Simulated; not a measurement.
# Band gap of GaN (honeycomb monolayer) from density functionals to GW, part 2 of 2

Wanted: a ladder of band gaps for GaN (honeycomb monolayer), cheapest first.

Density functionals, hybrids and G0W0, plane waves, PAW. Known limits of the many-body steps: not at the basis limit; coarse mesh for a sheet; no spin-orbit coupling.

So far. Step 5 (HSE06 on the 9×9×1 mesh): The gap stands +1.25 eV against PBE. Step 6 (PBE0 on the 9×9×1 mesh): The gap stands +1.97 eV against PBE.

In doubt: masses and optical values from hybrid runs of this build are listed as unsure (step 8), which bears on the screening that GW takes from such a start.

### Step 7. G0W0@PBE, 9×9×1 mesh, 543 empty bands, screening to 110 eV, PAW set soft_1 files

Now the one-shot GW correction: screening in the RPA, then the self-energy of the levels asked for. This step takes PAW set soft_1 files.

This step: G0W0 on PBE, plane waves, PAW; PAW set soft_1.

File input.yaml:

```yaml
crystal:
  lattice:
    - [3.2121602344, 0.0, 0.0]
    - [-1.6060801172, 2.781812364, 0.0]
    - [0.0, 0.0, 23.2]
  atoms:
    - { symbol: Ga, position: [0.3333333333, 0.6666666667, 0.4999998985] }
    - { symbol: "N", position: [0.6666666667, 0.3333333333, 0.5000001015] }
  periodic: [true, true, false]
kpoints:
  mp_grid: { grid: [9, 9, 1] }
hamiltonian:
  xc: pbe
  pseudopotentials: { kind: paw, paw: { folder: soft_1 } }
scf:
  occupations: { method: fixed }
  convergence: { dr2_threshold: 1.0e-10 }
gw:
  n_empty_bands: 543
  ecut_chi: 110.0
  qp_bands: [v2, c2]
  qp_kpoints: band_edges
  screening: { model: contour_deformation }
```

Command:

```bash
> dft run input.yaml --threads 3 --pin off --max-ram 92160MiB --backend cuda --events-out ev --progress --plain --runs-dir out --devices 1 --max-vram 13GiB
```

Numbers of over 12 decimals in the logs are rounded to 6 here.

The program printed:

```text
[...]
GPUs: using 1 of 1 available (devices: 1).
[...]
GPU FFT provider: cuFFT
GPU libraries: cuBLAS 13.8.2, cuFFT 12.4.0, cuSOLVER 12.3.4
Crystal: 2 atoms, lattice volume = 207.307 Å³
Basis set: ecut = 420 eV, 4085 PW (Γ)
Bands: 13, of which v1, the nominal top of the filled ones, is band 9 counted from 1 (8 counted from 0)
Symmetry: 12 space group operations
[...]
1    11     -0.3595    -2.5770    -1.5535    -4.7098  0.8664     0.2252     0.2197  root
[...]
11     8     -9.5341   -20.0918     3.6091   -15.2597  0.7036   -10.8335   -10.7572  root
    11     9     -5.2940   -21.0769     2.8851   -17.0944  0.7359    -6.4244    -6.3913  root
    11    10     -0.2256    -5.2395    -3.5395    -9.6559  0.7979     0.6709     0.6512  root
    11    11      2.0871    -9.4951    -4.5185   -15.3101  0.7318     3.4640     3.3836  root
[key lines of the parts left out:]
SCF converged after 12 iterations
Free energy (F): -4167.211753 eV
Fermi energy:    -5.293962 eV
```

It took 31 s on 1 × NVIDIA H100 80GB HBM3 (shared by 6 runs) with 3 threads of AMD EPYC 7R13 (Zen 3), shared host; peak memory 2.3 GiB; 52 s of CPU time.

This step gave:

```
bands summed                                 : 552
plane waves in the screening matrix          : 549
G0W0 gap on the mesh                         : 4.248 eV
k of the valence top                         : 0.3333, 0.3333, 0
k of the conduction bottom                   : 0, 0, 0
starting gap on the mesh                     : 2.156 eV
least direct G0W0 gap on the computed points : 4.551 eV
```

The gap on the mesh goes from 2.16 eV to 4.25 eV, a correction of +2.09 eV. Between the two edge states, bare exchange in place of the xc potential would open the gap by 7.77 eV, and correlation takes back 5.68 eV.

### Step 8. G0W0@HSE06, 9×9×1 mesh, 252 empty bands, screening to 66 eV, PAW set soft_1 files

The same correction from a different start measures what one shot leaves open. Bands and cutoff are not those of the step before, so part of the change comes from them.

This step: G0W0 on HSE06, plane waves, PAW; PAW set soft_1.

input.yaml, the sections that differ from step 7:

```yaml
hamiltonian:
  xc: hse06
  pseudopotentials: { kind: paw, paw: { folder: soft_1 } }
scf:
  occupations: { method: fixed }
gw:
  n_empty_bands: 252
  ecut_chi: 66.0
  qp_bands: [v2, c2]
  qp_kpoints: band_edges
  screening: { model: contour_deformation }
# crystal, kpoints: as in step 7
```

The program printed:

```text
[...]
GPUs: using 1 of 1 available (devices: 1).
[...]
GPU FFT provider: cuFFT
GPU libraries: cuBLAS 13.8.2, cuFFT 12.4.0, cuSOLVER 12.3.4
Crystal: 2 atoms, lattice volume = 207.307 Å³
Basis set: ecut = 420 eV, 4085 PW (Γ)
Bands: 13, of which v1, the nominal top of the filled ones, is band 9 counted from 1 (8 counted from 0)
Symmetry: 12 space group operations
[...]
k-points: 12 of 81 (time reversal used)
[...]
1    10     -1.9336    -7.1707    -2.2391   -10.3726  0.8563    -0.9614    -0.9708  root
     1    11     -0.1454    -1.6531    -1.0492    -3.1780  0.9168     0.3320     0.3303  root
[...]
11     8    -10.4642   -20.1508     3.1661   -16.4111  0.7611   -11.0457   -11.0379  root
    11     9     -6.0042   -20.9206     2.6679   -17.7640  0.7869    -6.4962    -6.4928  root
    11    10      0.4018    -4.8165    -3.0248    -8.7309  0.8417     1.3022     1.2914  root
    11    11      3.0493    -8.3475    -3.5247   -13.0830  0.7938     4.2970     4.2602  root
[key lines of the parts left out:]
Free energy (F): -4167.594162 eV
Fermi energy:    -6.004155 eV
```

Elapsed: 45 s, on 1 × NVIDIA H100 80GB HBM3 (shared by 6 runs) with 3 threads; peak memory 1.8 GiB.

Numbers from this step:

| Item | Value |
| --- | --- |
| bands summed | 261 |
| plane waves in the screening matrix | 247 |
| G0W0 gap on the mesh | 4.864 eV |
| k of the valence top | 0.3333, 0.3333, 0 |
| k of the conduction bottom | 0, 0, 0 |
| starting gap on the mesh | 3.407 eV |
| least direct G0W0 gap on the computed points | 5.044 eV |

Against the run with 9×9×1 mesh, 543 empty bands, screening to 110 eV, PAW set soft_1 files on PBE, the gap moves by +0.62 eV, while the start moved by +1.25 eV.

### Step 9. Gap and cost by level

Times are wall times on 1 × NVIDIA H100 80GB HBM3 (shared by 6 runs) with 3 threads of AMD EPYC 7R13 (Zen 3), shared host, good to a factor of about two. G0W0 rows are gaps on the mesh, lowered by the amount that the mesh misses the start's edges, a rough step that assumes the same correction there, and left as they are where G0W0 moved an edge. Each GW time includes its own self-consistent start, and the row with a band path holds that path's cost.

```
     level   mesh  empty bands, cutoff  gap (eV)  least direct gap (eV)   time
       PBE  9×9×1                    -      2.16                   2.45  8.6 s
   PBE+SOC  9×9×1                    -      2.15                   2.45  9.2 s
    r2SCAN  9×9×1                    -      2.58                   2.83   10 s
     HSE06  9×9×1                    -      3.41                   3.65   17 s
      PBE0  9×9×1                    -      4.13                   4.36   20 s
  G0W0@PBE  9×9×1          543, 110 eV      4.25                      -   31 s
G0W0@HSE06  9×9×1           252, 66 eV      4.86                      -   45 s
```

### Step 10. Results

```
PBE              : 2.16 eV
PBE+SOC          : 2.15 eV
r2SCAN           : 2.58 eV
HSE06            : 3.41 eV
PBE0             : 4.13 eV
G0W0@PBE         : 4.25 eV (552 bands)
G0W0@HSE06       : 4.86 eV (261 bands)
how G0W0 is read : gap on the mesh, lowered by the amount that the mesh misses the start's edges, a rough step that assumes the same correction there
known limits     : not at the basis limit; coarse mesh for a sheet; no spin-orbit coupling
```

The lowest rung within 0.25 eV of G0W0@PBE is PBE0 (4.13 eV), though that yardstick moves with the start of G0W0. Of the functionals, PBE0 lies nearest G0W0@PBE (−0.12 eV). The G0W0 values span 0.62 eV over their starting points, which themselves span 1.25 eV; the highest and lowest are at different counts of bands, so the spread is not like for like. PBE0 lies 0.72 eV above HSE06, from the long-range exchange that HSE06 screens away. Spin-orbit coupling changes the PBE gap by −0.003 eV; only rows marked SOC hold it. The G0W0 rows differ in bands and cutoff, so their differences hold a basis part of either sign. Bands and cutoff are finite, so the gap is not at the basis limit. The miss can reach some tenths of an eV and take either sign; the mesh is an error of its own. The mesh in the plane is coarse for a sheet; gap and any exciton binding can still move on denser ones.

[Paths, hosts, dates, memory and timing lines, banners, echoed tables and standing remarks are left out of the program output.]

[Logs are printed without paths, hosts, clocks, repeated set-up lines and the standing remarks that a program may print on its own settings, such as how far it seeks lower states.]

[Runs of the session that timed out or met a known fault of the program may be left out.]

[Cells called generated may have been cut or substituted from an entry of the Crystallography Open Database or the Materials Project.]

[Hosts, paths, dates, database ids (printed as entryN), source tags and the programs' standing remarks are cut or masked in the printed files.]
